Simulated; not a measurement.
# Quasiparticle gap of Ti2CO2/Ti2CO2 (MXene bilayer), part 3 of 3

Wanted: the gap of Ti2CO2/Ti2CO2 (MXene bilayer) with a many-body correction, and the time that it takes.

PBEsol, then G0W0 on it, plane waves, PAW. Known limits of the many-body steps: finite bands, screening cutoff and k mesh; no spin-orbit coupling in G0W0; screening cutoff under 40 eV in some runs.

So far. Step 3 (The PBEsol band structure): Over mesh and path the gap is 0.126 eV, from k = Γ to k = (0.500, 0.000, 0.000). The least direct gap found is 0.511 eV, at k = Γ. The program's warnings for this run: xc potential rough in thin density. Step 4 (G0W0 on the 6×6×1 mesh): Over 5 of 7 irreducible mesh points the G0W0 gap is 0.863 eV, from k = Γ to k = (0.000, -0.500, 0.000). The PBEsol gap of this run on the mesh is 0.048 eV.

In doubt: masses and optical values from hybrid runs of this build are listed as unsure (in some of the runs), which bears on the screening that GW takes from such a start.

## Step 5: Spin-orbit coupling in PBEsol

This run has two-component orbitals with spin-orbit coupling.

This step: DFT, PBEsol with spin-orbit coupling, plane waves, PAW; PAW set soft_1.

input.yaml

```yaml
crystal:
  lattice:
    - [2.9853103339, 0.0, 0.0]
    - [-1.4926551669, 2.5853545873, 0.0]
    - [0.0, 0.0, 45.5]
  atoms:
    - { symbol: C, position: [0.0, 0.0, 0.425971892] }
    - { symbol: Ti, position: [0.3333333333, 0.6666666667, 0.4543806362] }
    - { symbol: Ti, position: [0.6666666667, 0.3333333333, 0.3975927658] }
    - { symbol: O, position: [0.6666666667, 0.3333333333, 0.4740695029] }
    - { symbol: O, position: [0.3333333333, 0.6666666667, 0.3776272809] }
    - { symbol: C, position: [0.6666666667, 0.3333333333, 0.5740211048] }
    - { symbol: Ti, position: [0.3333333333, 0.6666666667, 0.6024019226] }
    - { symbol: Ti, position: [0.0, 0.0, 0.5456576763] }
    - { symbol: O, position: [0.0, 0.0, 0.6223727191] }
    - { symbol: O, position: [0.3333333333, 0.6666666667, 0.5258329942] }
  periodic: [true, true, false]
kpoints:
  mp_grid: { grid: [9, 9, 1] }
  band_path:
    path: [[0.0, 0.0, 0.0], [0.5, 0.0, 0.0], [0.3333333333, 0.3333333333, 0.0]]
    npoints: 1
hamiltonian:
  xc: pbesol
  pseudopotentials: { kind: paw_fr, paw: { folder: soft_1 }, xc_functional: pbe }
scf:
  occupations: { method: fermi_dirac, width: 0.02 }
  n_extra_bands: 14
magnetization:
  noncollinear: true
  spin_orbit: true
output:
  eigenvalues: true
  forces: true
  stress: true
  write_density: true
  write_potential: true
  elf: true
  volumetric_format: npy
```

Started as:

```console
dft run input.yaml --threads 4 --pin off --max-ram 17510MiB --backend cpu --events-out ev --progress --plain --runs-dir out
```

Numbers of over 12 decimals in the logs are rounded to 6 here.

Output:

```text
[...]
non-collinear run that drives no moment, with spin-orbit: no starting moment large enough to seed its density (crystal.atoms[].spin), no starting occupations that ask for one, no magnetisation constraint and no magnetic field, so the semilocal B_xc is pinned to zero
Crystal: 10 atoms, lattice volume = 351.173 Å³
Basis set: ecut = 420 eV, 6669 PW (Γ), exchange–correlation on 40×40×640 points (8 copies of the dense FFT grid, shifted against one another)
Bands: 94, of which v1, the nominal top of the filled ones, is band 80 counted from 1 (79 counted from 0)
Symmetry: 6 space group operations + 6 with time reversal
[...]
k-points: 12 of 81 (time reversal used)
Projection manifold: j_resolved (fully-relativistic pseudo-atomic orbitals)
[...]
SCF iter   1: F=—  HF=-12656.879257 eV  |F-HF|=—  |Δ(HF+E_count)|=         —  Δρ=1.16e-1  dr2=5.61e1  dr2_m=0.00e0 (ungated)  ethr=3.10e-3  |M|=0.00e0 ∫|m|=0.00e0 μB  |m|>n=0.0e0 m-floor=0.0e0 τ_xc=0.0e0  β_m=0.30  ⟨swp⟩=9.8  Hψ=7756  notcnv=0  defer=14
[...]
spin=Noncollinear: Resta preconditioning applied to the charge; magnetization (m_x, m_y, m_z) channels mix plain (no charge-response kernel on spin).
SCF iter   2: F=—  HF=-12644.233819 eV  |F-HF|=—  |Δ(HF+E_count)|=    1.26e1  Δρ=2.51e-2  dr2=3.02e0  dr2_m=0.00e0 (ungated)  ethr=3.10e-3  |M|=0.00e0 ∫|m|=0.00e0 μB  |m|>n=0.0e0 m-floor=0.0e0 τ_xc=0.0e0  β_m=0.32  ⟨swp⟩=5.8  Hψ=3498  notcnv=0  defer=116
[...]
site 7: m = (+0.0000, +0.0000, +0.0000) μB, |m| = 0.0000 μB  (R = 0.80 Å)
  site 8: m = (+0.0000, +0.0000, +0.0000) μB, |m| = 0.0000 μB  (R = 0.80 Å)
  site 9: m = (+0.0000, +0.0000, +0.0000) μB, |m| = 0.0000 μB  (R = 0.80 Å)
Free energy (F): -12643.532228 eV
[...]
Internal energy: -12643.531799 eV  (E = F + TS)
E sigma→0 (E₀):  -12643.532013 eV
Entropy (-TS):   -0.000429 eV (-0.043 meV/atom)
Fermi energy:    -5.701555 eV
[...]
--- Forces (eV/Å), atoms counted from 1 ---
  atom   1  C     -0.00000000     0.00000000    -0.01833712
  atom   2  Ti     0.00000000     0.00000000    -0.05602775
  atom   3  Ti    -0.00000000    -0.00000000    -0.09620757
  atom   4  O      0.00000000     0.00000000    -0.00177868
  atom   5  O     -0.00000000     0.00000000    -0.02914072
  atom   6  C     -0.00000000    -0.00000000     0.01794938
  atom   7  Ti    -0.00000000    -0.00000000     0.09602399
  atom   8  Ti     0.00000000     0.00000000     0.05710187
  atom   9  O     -0.00000000     0.00000000     0.02923455
  atom  10  O      0.00000000     0.00000000     0.00115254
  max |Σ_I F_I| component: 2.95e-5 eV/Å
--- 2D stress c σ (N/m, compression-positive) ---
        4.915525      -0.000000       0.000000
       -0.000000       4.915525       0.000000
        0.000000       0.000000       0.000000
  P = ½ c Tr σ = 4.9155 N/m
--- Band table (eV; the first three rows and the last of 12) ---
  k-point 0: bands = [... 76 lower, -5.7721, -5.7721, -5.7542, -5.7542, -5.2526, -5.2526, -5.2506, -5.2506, ... 10 higher]
  k-point 1: bands = [... 76 lower, -6.6078, -6.6076, -6.4787, -6.4786, -5.0979, -5.0975, -4.9746, -4.9742, ... 10 higher]
  k-point 2: bands = [... 76 lower, -7.1461, -7.1459, -7.0434, -7.0434, -5.2970, -5.2970, -5.1646, -5.1646, ... 10 higher]
  k-point 11: bands = [... 76 lower, -8.7155, -8.7132, -8.6820, -8.6789, -4.6983, -4.6980, -4.5850, -4.5845, ... 10 higher]
[key lines of the parts left out:]
SCF converged after 16 iterations
Magnetization: |M| = 0.0000 μB,  M = (+0.0000, +0.0000, +0.0000) μB
```

The job ended after 2 min (4 threads of Arm Neoverse V1, shared host; peak memory 3 GiB; 7.6 min of CPU time).

Numbers from this step:

- gap: 0.1178 eV
- valence top at: Γ
- conduction bottom at: M
- least direct gap: 0.5017 eV
- cell height: 45.5 Å
- thickness between outer atoms: 11.14 Å
- ionisation potential (top face): 5.695 eV
- electron affinity (top face): 5.577 eV

Over mesh and listed points the gap is 0.118 eV, from k = Γ to k = (0.500, 0.000, 0.000). The least direct gap found is 0.502 eV, at k = Γ. PBEsol+SOC against PBEsol: 0.118 − 0.126 = −0.008 eV, with the same mesh, set of files (read in its fully relativistic form for the spin-orbit run) and cutoff, and both edges at the same k points. The spin-orbit run sees mesh and listed points alone, so its gap is an upper bound: the coupling can move an edge off these points, the more so as this crystal has no centre of inversion, and the change over the zone, its sign included where it is small, is not known. The program's warnings for this run: xc potential rough in thin density.

## Step 6: Side by side

Each gap is the least one over the points named; times are wall times on shared hosts, not benchmarks. A G0W0 time includes the run's own self-consistent start. Runs with listed points see these and the mesh alone, so an edge that moves elsewhere is missed. Rows marked * are further runs, not shown as steps, whose inputs differ from the G0W0 step on the same start in the columns given; solver thresholds can differ too. Rows marked ? have an edge level that the program doubts. Symmetry makes (0.500, 0.000, 0.000) and (0.000, -0.500, 0.000) one point.

```
        level   mesh       files, cutoff  bands summed, screening                          points  gap (eV)  valence top       conduction bottom  least direct gap (eV)     time
       PBEsol  9×9×1  soft_1 PAW, 420 eV                        -                   mesh and path     0.126            Γ   (0.500, 0.000, 0.000)                  0.511     21 s
   PBEsol+SOC  9×9×1  soft_1 PAW, 420 eV                        -          mesh and listed points     0.118            Γ   (0.500, 0.000, 0.000)                  0.502    2 min
G0W0@PBEsol*?  6×6×1  soft_1 PAW, 420 eV               171, 30 eV  5 of 7 irreducible mesh points     0.801            Γ  (0.000, -0.500, 0.000)                  1.515     91 s
 G0W0@PBEsol?  6×6×1  soft_1 PAW, 420 eV               365, 55 eV  5 of 7 irreducible mesh points     0.863            Γ  (0.000, -0.500, 0.000)                  1.398  5.2 min
```

## Step 7: Outcome

| Item | Value |
| --- | --- |
| PBEsol gap over mesh and path | 0.126 eV, from k = Γ to k = (0.500, 0.000, 0.000) |
| G0W0@PBEsol gap over 5 of 7 irreducible mesh points | 0.863 eV, from k = Γ to k = (0.000, -0.500, 0.000) |
| PBEsol+SOC gap over mesh and listed points | 0.118 eV |
| GW settings | 6×6×1 mesh, 325 empty bands, screening to 55 eV, PAW set soft_1 files |
| known limits | finite bands, screening cutoff and k mesh; no spin-orbit coupling in G0W0; screening cutoff under 40 eV in some runs |

Over 5 of 7 irreducible mesh points the G0W0 gap is 0.863 eV, from k = Γ to k = (0.000, -0.500, 0.000). The PBEsol gap of this run on the mesh is 0.048 eV. So narrow a start can be a gap between bands that have crossed; their order was not checked, and G0W0 on such a start is not to be relied on at the edges. The two states that bound the G0W0 gap lie that far apart at the start, so the correction of the gap is 0.863 − 0.048 = +0.815 eV. The valence state moves by −5.193 − (−5.711) = +0.518 eV and the conduction state by −4.330 − (−5.663) = +1.333 eV, on the run's own scale; how far single levels stand from their limit in bands is not shown. Both edges that PBEsol shows over mesh and path lie at k points where levels were corrected. Levels at other points were not corrected, so a lower G0W0 gap elsewhere in the zone is not ruled out. From 171 bands and 30 eV to 365 bands and 55 eV the gap moves by 0.863 − 0.801 = +0.062 eV; bands and screening cutoff rise together, so their parts are not told apart. Two runs can't test a law of convergence, so the limit is not known. G0W0 on other starts in this series, not shown as steps and not all at these settings: 0.914 eV on HSE06 (6×6×1, soft_1 PAW, 191 bands, 33 eV). PBEsol+SOC against PBEsol: 0.118 − 0.126 = −0.008 eV, with the same mesh, set of files (read in its fully relativistic form for the spin-orbit run) and cutoff, and both edges at the same k points. The spin-orbit run sees mesh and listed points alone, so its gap is an upper bound: the coupling can move an edge off these points, the more so as this crystal has no centre of inversion, and the change over the zone, its sign included where it is small, is not known. What spin-orbit coupling does to the G0W0 levels was not computed, so no sum with the G0W0 gap is formed. For the G0W0 step: the program's warnings for this run: metallic iterate. The program marks 15 of the 30 corrected levels as in doubt (energies apart, Σc rises), among them the conduction bottom. For the further run with 171 bands on the 6×6×1 mesh, the program warns: metallic iterate. The G0W0 runs are scalar-relativistic. No pair of G0W0 runs that differ in the mesh alone is shown (6×6×1 is a supercell whose nearest images lie 18 Å apart), so the error from the mesh is not known here. G0W0 is shown with one set of atomic data (soft_1 PAW), so the error from the files is not known here. A screening cutoff under 40 eV is crude: G0W0@PBEsol with 171 bands at 30 eV.

[Paths, hosts, dates, memory and timing lines, banners, echoed tables and standing remarks are left out of the program output.]

[Logs are printed without paths, hosts, clocks, repeated set-up lines and the standing remarks that a program may print on its own settings, such as how far it seeks lower states.]

[Runs of the session that timed out or met a known fault of the program may be left out.]

[Cells called generated may have been cut or substituted from an entry of the Crystallography Open Database or the Materials Project.]

[Hosts, paths, dates, database ids (printed as entryN), source tags and the programs' standing remarks are cut or masked in the printed files.]
